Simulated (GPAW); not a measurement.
Records of electronic-structure calculations.

```
! title: Work function of 1T-SbSeI monolayer at several levels
! method: GPAW, PAW setups; slab in vacuum (and 2 further levels or steps)
! program: GPAW 26.7.0
! settings of one run: mode pw, cutoff 400 eV, PBE, k mesh (9, 9), fermi-dirac smearing, smearing width 0.05 eV, nbands 160, dipole on, probe 5.8 Å, vac 8 Å
! cost: 9 runs, 11 min in all on 1 thread of Arm Neoverse V2, shared host (the runs of this entry)
! notes: Work functions of a gapped slab move with the place of the Fermi level in the gap; over the runs without a planted fault the highest filled level on the mesh lies 5.52 (lcao) to 6.06 eV (vdW-DF2) under the upper vacuum level. The layer’s cell and atoms come from the relaxation; spin-orbit coupling and temperature are left out.
! work function, upper and lower face (Fermi level placed in the gap by the smearing): 5.014 and 4.975 eV
! ionisation energy from the upper face (highest filled level on the mesh): 5.70 eV
! electron affinity from the upper face (lowest empty Kohn-Sham level on the mesh): 4.42 eV
! dipole along the normal: -0.00300 e Å
CELL_PARAMETERS angstrom
4.16690 0.00000 0.00000
-2.08345 3.60864 0.00000
0.00000 0.00000 19.57520
ATOMIC_POSITIONS crystal
I 0.66667 0.33333 0.40868
Sb 0.00000 0.00000 0.51633
Se 0.33333 0.66666 0.59132
```

[Logs are printed without paths, hosts, clocks, repeated set-up lines and the standing remarks that a program may print on its own settings, such as how far it seeks lower states.]

[Hosts, paths, dates, database ids (printed as entryN), source tags and the programs' standing remarks are cut or masked in the printed files.]
